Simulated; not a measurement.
# Simulated STM of Au(110)-(1x2) missing row, part 3 of 3

Aim: Tersoff-Hamann images and vacuum spectra of Au(110)-(1x2) missing row.

Plane-wave DFT, PBE, built-in PAW (the session's first sound run).

So far, work function, upper face (eV): step 2 (relaxation) 5.08.

## Step 3: Images and spectra (continued)

Level of this step: plane-wave DFT, PBE, built-in PAW; Tersoff-Hamann images.

Band density in the ca plane at fractional y = 0.000, with atoms of Au within 0.2 Å of it.

Ten steps, logarithmic in the rise over the least value, from '0' (0.00 Å⁻³) to '9' (0.12 Å⁻³), each cell a mean:
```
00000000134687898535799987436898876421000000
00000000124677776424677776324677775321000000
00000000123566654333455554333456654311000000
00000000112345543333444433344455543210000000
00000000012334444444433333444444432100000000
00000000011233444444433334445444321100000000
00000000012344444444443334444443211000000000
00000000113455554333444444444433210000000000
00000000123567765333456665444332110000000000
00000000124677887533578887543322100000000000
00000000134677997533578997543221100000000000
00000000134677897533578987543221100000000000
00000000124577776433467776443322110000000000
00000000123466654333455554444432210000000000
00000000012345544334444444444443211000000000
00000000012234444444433334445443321000000000
00000000012233444444433333444444322100000000
00000000012344444344433333444444433210000000
00000000123455554333444443333455554210000000
00000000124567665323566665324566765321000000
00000000134677787534788886426888876421000000
00000000135788998635799997437999886421000000
```
Columns run along c (16.0 Å, from fractional 0.15 to 0.85 of the cell), rows up along a (8.2 Å). Atoms in or near the plane, at fractional coordinates: Au at (0.37, 0.00), Au at (0.37, 0.50), Au at (0.50, 0.00), Au at (0.51, 0.50), Au at (0.63, 0.00).

By hand: a state at energy E under a flat barrier decays with κ = 0.512 √(barrier in eV) Å⁻¹. For the window at +0.1 V the mean barrier is 5.11 − (+0.05) = 5.06 eV, so κ = 1.15 Å⁻¹ for states at the zone centre; the fit gives 1.29 Å⁻¹. It is larger, as for states with momentum along the surface, which decay faster.

Over the biases and setpoints the corrugation runs from 0.87 to 1.8 Å.

## Step 4: Varying the input

A run with a changed input: it repeats the earlier run that gave the images with kpoints.mp_grid.grid from [8, 20, 1] to [2, 5, 1]; its output block differs too.

The input, input.yaml:

```yaml
crystal:
  lattice:
    - [8.16, 0.0, 0.0]
    - [0.0, 2.8849956672, 0.0]
    - [0.0, 0.0, 22.7699913345]
  atoms:
    - { symbol: Au, position: [0.0, 0.0, 0.3732983415] }
    - { symbol: Au, position: [0.5, 0.0, 0.3732983415] }
    - { symbol: Au, position: [0.25, 0.5, 0.4366491707] }
    - { symbol: Au, position: [0.75, 0.5, 0.4366491707] }
    - { symbol: Au, position: [0.0, 0.0, 0.5019797835] }
    - { symbol: Au, position: [0.5, 0.0, 0.5108764676] }
    - { symbol: Au, position: [0.2557972853, 0.5, 0.5730355317] }
    - { symbol: Au, position: [0.7442027147, 0.5, 0.5730355317] }
    - { symbol: Au, position: [0.0, 0.0, 0.628563139] }
kpoints:
  mp_grid: { grid: [2, 5, 1] }
hamiltonian:
  xc: pbe
scf:
  occupations: { method: fermi_dirac, width: 0.05 }
  convergence: { dr2_threshold: 1.0e-09 }
  n_extra_bands: 20
efield:
  axis: 3
  dipole_correction: true
  ramp_position: 0.97
  ramp_width: 0.06
output:
  band_densities: [{ e_range: [-0.5, 0] }, { e_range: [0, 0.5] }]
  write_potential: true
  write_density: true
  volumetric_format: npy
```

Command:

```sh
$ dft run input.yaml --threads 4 --pin off --max-ram 6144MiB --backend cpu --events-out ev --progress --plain --runs-dir out
```

Numbers of over 12 decimals in the logs are rounded to 6 here.

What it wrote:

```text
[...]
Crystal: 9 atoms, lattice volume = 536.041 Å³
Basis set: ecut = 420 eV, 10507 PW (Γ)
Bands: 106, of which v1, the nominal top of the filled ones, is band 86 counted from 1 (85 counted from 0)
Symmetry: 4 space group operations
[...]
k-points: 6 of 10
[...]
SCF iter   1: F=—  HF=-118341.254791 eV  |F-HF|=—  |Δ(HF+E_count)|=         —  Δρ=3.17e-3  dr2=1.74e-1  ethr=1.77e-3  p=-0.004 e·Å  D=-1.41e-3 V/Å  ΔV_dip=0.03 eV  dr2_dipole=1.70e-3  V_vac-E_F(+/−)=4.79/4.76 eV  ⟨swp⟩=7.5  Hψ=2671  notcnv=0  defer=32
[...]
SCF iter  11: F=-118341.252657 eV  HF=-118341.252657 eV  |F-HF|=1.86e-9  |Δ(HF+E_count)|=   5.01e-9  Δρ=3.22e-7  dr2=7.44e-10  ethr=1.00e-12  p=-0.017 e·Å  D=-5.64e-3 V/Å  ΔV_dip=0.13 eV  dr2_dipole=2.94e-13  V_vac-E_F(+/−)=5.13/5.00 eV  ⟨swp⟩=17.0  Hψ=2720  notcnv=0
SCF 1 converged in 11 iterations: F = -118341.252657 eV  dr2 = 7.44e-10
[...]
SCF converged after 11 iterations
Free energy (F): -118341.252657 eV
[...]
Internal energy: -118341.210421 eV  (E = F + TS)
E sigma→0 (E₀):  -118341.231539 eV
Entropy (-TS):   -0.042236 eV (-4.693 meV/atom)
Fermi energy:    2.199703 eV
Dipole field:    D = -0.005645 V/Å  (p = -0.016721 e·Å, saw-weighted, corrected)
Work function:   Φ+ = 5.1298 eV   Φ− = 5.0013 eV
[...]
--- Band table (eV; the first three rows and the last of 6) ---
  k-point 0: bands = [... 82 lower, 0.5399, 0.5577, 0.5930, 0.8555, 1.2381, 1.4269, 2.8729, 2.9300, ... 16 higher]
  k-point 1: bands = [... 82 lower, 0.6408, 0.7713, 0.9660, 1.3736, 2.4114, 2.4425, 3.6965, 4.8697, ... 16 higher]
  k-point 2: bands = [... 82 lower, 1.2321, 2.1822, 2.3753, 3.1167, 4.2480, 4.3079, 4.5345, 5.5165, ... 16 higher]
  k-point 5: bands = [... 82 lower, 1.0018, 2.0120, 2.4526, 4.0786, 4.9130, 5.0439, 5.0609, 5.8399, ... 16 higher]
--- Band densities, each state counted as filled ---
  window                                       electrons  max residual (eV)  cut levels
  e_range: [-0.5, 0]                            1.400000             4.6e-6           0
  e_range: [0, 0.5]                             1.800000             2.7e-5           0
```

Wall time 21 s (4 threads of Arm Neoverse N1, shared host); peak memory 1.4 GiB; 83 s of CPU time.

```csv
quantity,this run,earlier run,difference
"work function, upper face (eV)",5.130,5.113,0.017
"work function, lower face (eV)",5.001,5.049,-0.047
dipole along the normal (e·Å),-0.01672,-0.008401,-0.0083
decay constant at -0.5 V (Å⁻¹),1.279,1.271,0.0076
decay constant at +0.5 V (Å⁻¹),1.280,1.235,0.045
"corrugation at +0.5 V, setpoint from 3 Å (Å)",0.5821,1.507,-0.93
```

What moves beyond 0.01 in its unit (for the dipole 0.5 % and 5e-5 e·Å, for corrugations under 0.1 Å a tenth of their size): dipole along the normal (-0.00832 e·Å), corrugation at +0.5 V, setpoint from 3 Å (-0.925 Å), work function, lower face (-0.0473 eV), decay constant at +0.5 V (+0.0451 Å⁻¹) and work function, upper face (+0.0167 eV).

The change shows in the results, which are not taken further.

## Step 5: The same run with other settings: kpoints.mp_grid.grid = [10, 25, 1]

Another changed input: it repeats the earlier run that gave the images with kpoints.mp_grid.grid from [8, 20, 1] to [10, 25, 1]; its output block differs too.

input.yaml, as its differences from that of step 4:

```diff
@@ -16,3 +16,3 @@
 kpoints:
-  mp_grid: { grid: [2, 5, 1] }
+  mp_grid: { grid: [10, 25, 1] }
 hamiltonian:
```

What it wrote:

```text
[...]
Crystal: 9 atoms, lattice volume = 536.041 Å³
Basis set: ecut = 420 eV, 10507 PW (Γ)
Bands: 106, of which v1, the nominal top of the filled ones, is band 86 counted from 1 (85 counted from 0)
Symmetry: 4 space group operations
[...]
k-points: 78 of 250
[...]
SCF iter   1: F=—  HF=-118341.356177 eV  |F-HF|=—  |Δ(HF+E_count)|=         —  Δρ=1.82e-3  dr2=1.18e-1  ethr=1.77e-3  p=-0.004 e·Å  D=-1.41e-3 V/Å  ΔV_dip=0.03 eV  dr2_dipole=3.47e-4  V_vac-E_F(+/−)=4.77/4.73 eV  ⟨swp⟩=7.3  Hψ=34481  notcnv=0  defer=476
[...]
SCF iter  10: F=-118341.367905 eV  HF=-118341.367905 eV  |F-HF|=1.24e-9  |Δ(HF+E_count)|=   8.54e-9  Δρ=1.79e-7  dr2=2.45e-10  ethr=1.00e-12  p=-0.008 e·Å  D=-2.78e-3 V/Å  ΔV_dip=0.06 eV  dr2_dipole=2.52e-11  V_vac-E_F(+/−)=5.10/5.04 eV  ⟨swp⟩=17.2  Hψ=35214  notcnv=0
SCF 1 converged in 10 iterations: F = -118341.367905 eV  dr2 = 2.45e-10
[...]
SCF converged after 10 iterations
Free energy (F): -118341.367905 eV
[...]
Internal energy: -118341.341885 eV  (E = F + TS)
E sigma→0 (E₀):  -118341.354895 eV
Entropy (-TS):   -0.026020 eV (-2.891 meV/atom)
Fermi energy:    2.204717 eV
Dipole field:    D = -0.002788 V/Å  (p = -0.008258 e·Å, saw-weighted, corrected)
Work function:   Φ+ = 5.0997 eV   Φ− = 5.0362 eV
[...]
--- Band table (eV; the first three rows and the last of 78) ---
  k-point 0: bands = [... 82 lower, 0.4975, 0.5358, 0.6014, 0.8039, 1.2348, 1.4056, 2.8607, 2.9245, ... 16 higher]
  k-point 1: bands = [... 82 lower, 0.3961, 0.5638, 0.6927, 0.7312, 1.3448, 1.4764, 2.9606, 2.9878, ... 16 higher]
  k-point 2: bands = [... 82 lower, 0.4135, 0.5365, 0.5936, 0.8456, 1.5787, 1.6580, 3.0648, 3.3179, ... 16 higher]
  k-point 77: bands = [... 82 lower, 2.4092, 3.1534, 3.2471, 3.5272, 3.9683, 4.4510, 4.8687, 5.3874, ... 16 higher]
--- Band densities, each state counted as filled ---
  window                                       electrons  max residual (eV)  cut levels
  e_range: [-0.5, 0]                            1.336000             4.2e-6           0
  e_range: [0, 0.5]                             1.496000             2.9e-5           0
```

It took 5.1 min on 4 threads; peak memory 4.4 GiB.

This step gave:

| Property | Result |
| --- | --- |
| energy at zero smearing | -118341.3549 eV |
| work function, upper face | 5.100 eV |
| work function, lower face | 5.036 eV |
| dipole along the normal | -0.008258 e·Å |
| decay constant at -0.5 V | 1.277 Å⁻¹ |
| decay constant at +0.5 V | 1.240 Å⁻¹ |
| step between the vacuum levels | 0.06347 eV |

Tip height over the top atom over a1 and a2. Constant current at the density 3.666e-05 e/Å^3, sample bias -0.5 V.

Ten even steps from '_' (2.04 Å) to '@' (3.38 Å):
```
@@@@@@@@%%%%##**++==--::..__________..::--==++**##%%%%@@@@@@
@@@@@@@@%%%%##**++==--::..__________..::--==++**##%%%%@@@@@@
@@@@@@@@%%%%##**++==--::..__________..::--==++**##%%%%@@@@@@
@@@@@@@@%%%%##**++==--::..__________..::--==++**##%%%%@@@@@@
@@@@@@@@%%%%##**++==--::..__________..::--==++**##%%%%@@@@@@
@@@@@@@@%%%%##**++==--::..__________..::--==++**##%%%%@@@@@@
@@@@@@%%%%####**++==--::....______....::--==++**####%%%%@@@@
@@@@@@%%%%####**++==--::....______....::--==++**####%%%%@@@@
@@@@@@%%%%####**++==--::....______....::--==++**####%%%%@@@@
@@@@@@%%%%####**++==--::....______....::--==++**####%%%%@@@@
@@@@@@%%%%####**++==--::....______....::--==++**####%%%%@@@@
@@@@@@%%%%####**++==--::....______....::--==++**####%%%%@@@@
@@@@@@%%%%####**++==--::....______....::--==++**####%%%%@@@@
@@@@@@@@%%%%##**++==--::..__________..::--==++**##%%%%@@@@@@
@@@@@@@@%%%%##**++==--::..__________..::--==++**##%%%%@@@@@@
@@@@@@@@%%%%##**++==--::..__________..::--==++**##%%%%@@@@@@
@@@@@@@@%%%%##**++==--::..__________..::--==++**##%%%%@@@@@@
@@@@@@@@%%%%##**++==--::..__________..::--==++**##%%%%@@@@@@
@@@@@@@@%%%%##**++==--::..__________..::--==++**##%%%%@@@@@@
@@@@@@@@%%%%##**++==--::..__________..::--==++**##%%%%@@@@@@
```
Columns: a1 from 0 to 0.967; rows upwards: a2 from 0 to 0.95.

Tip height over the top atom over a1 and a2. Constant current at the density 3.636e-05 e/Å^3, sample bias +0.5 V.

Ten even steps from '0' (1.85 Å) to '9' (3.39 Å):
```
999998776543210001234567789999
999998776543210001234567789999
999988776543210001234567788999
999988766543210001234566788999
999988766543210001234566788999
999988766543210001234566788999
999988766543210001234566788999
999988765543210001234556788999
999988765543210001234556788999
999988765543210001234556788999
999988765543210001234556788999
999988765543210001234556788999
999988766543210001234566788999
999988766543210001234566788999
999988766543210001234566788999
999988766543210001234566788999
999988776543210001234567788999
999998776543210001234567789999
999998776543210001234567789999
999998776543210001234567789999
```
Columns: a1 from 0 to 0.967; rows upwards: a2 from 0 to 0.95.

```csv
quantity,this run,earlier run,difference
"work function, upper face (eV)",5.100,5.113,-0.013
"work function, lower face (eV)",5.036,5.049,-0.012
dipole along the normal (e·Å),-0.008258,-0.008401,1.4e-4
decay constant at -0.5 V (Å⁻¹),1.277,1.271,0.0062
"corrugation at -0.5 V, setpoint from 3 Å (Å)",1.335,1.256,0.079
decay constant at +0.5 V (Å⁻¹),1.240,1.235,0.0049
"corrugation at +0.5 V, setpoint from 3 Å (Å)",1.539,1.507,0.031
```

What moves beyond 0.01 in its unit (for the dipole 0.5 % and 5e-5 e·Å, for corrugations under 0.1 Å a tenth of their size): corrugation at -0.5 V, setpoint from 3 Å (+0.0791 Å), corrugation at +0.5 V, setpoint from 3 Å (+0.0314 Å), dipole along the normal (+0.000143 e·Å), work function, upper face (-0.0134 eV) and work function, lower face (-0.0123 eV).

## Step 6: Summary of results

```json
{"work function": "5.11 eV", "filled states, sample bias -0.1 V, setpoint the mean density at 3 Å": "corrugation 1.1 Å, highest over Au", "filled states, sample bias -0.1 V, setpoint the mean density at 4.5 Å": "corrugation 0.87 Å, highest 1.4 Å off the nearest upper atom (Au)", "filled states, sample bias -0.5 V, setpoint the mean density at 3 Å": "corrugation 1.3 Å, highest over Au", "filled states, sample bias -0.5 V, setpoint the mean density at 4.5 Å": "corrugation 0.92 Å, highest over Au", "filled states, sample bias -1 V, setpoint the mean density at 3 Å": "corrugation 1.4 Å, highest over Au", "filled states, sample bias -1 V, setpoint the mean density at 4.5 Å": "corrugation 1.0 Å, highest over Au", "empty states, sample bias +0.1 V, setpoint the mean density at 3 Å": "corrugation 1.3 Å, highest over Au", "empty states, sample bias +0.1 V, setpoint the mean density at 4.5 Å": "corrugation 0.99 Å, highest over Au", "empty states, sample bias +0.5 V, setpoint the mean density at 3 Å": "corrugation 1.5 Å, highest over Au", "empty states, sample bias +0.5 V, setpoint the mean density at 4.5 Å": "corrugation 1.2 Å, highest over Au", "empty states, sample bias +1 V, setpoint the mean density at 3 Å": "corrugation 1.8 Å, highest over Au", "empty states, sample bias +1 V, setpoint the mean density at 4.5 Å": "corrugation 1.4 Å, highest over Au"}
```

In words: The bright spots lie over Au or, by bias and height, over a site between the upper atoms in the filled states and over Au in the empty states, with corrugations from 0.87 to 1.8 Å. Between 3 and 5 Å the density falls as exp(−2κz) with κ from 1.16 to 1.29 Å⁻¹, so the current drops by a factor of 10 to 13 per ångström. Windows of 0.1 eV or less hold few states of the mesh, so their images are sensitive to sampling. The Tersoff-Hamann model takes an s-wave tip and leaves out forces between tip and sample. The in-plane cell was held at the value typed in, not relaxed. Spin-orbit coupling is left out, which matters for the bands of elements this heavy.

[Logs are printed without paths, hosts, clocks, repeated set-up lines and the standing remarks that a program may print on its own settings, such as how far it seeks lower states.]

[Hosts, paths, dates, database ids (printed as entryN), source tags and the programs' standing remarks are cut or masked in the printed files.]
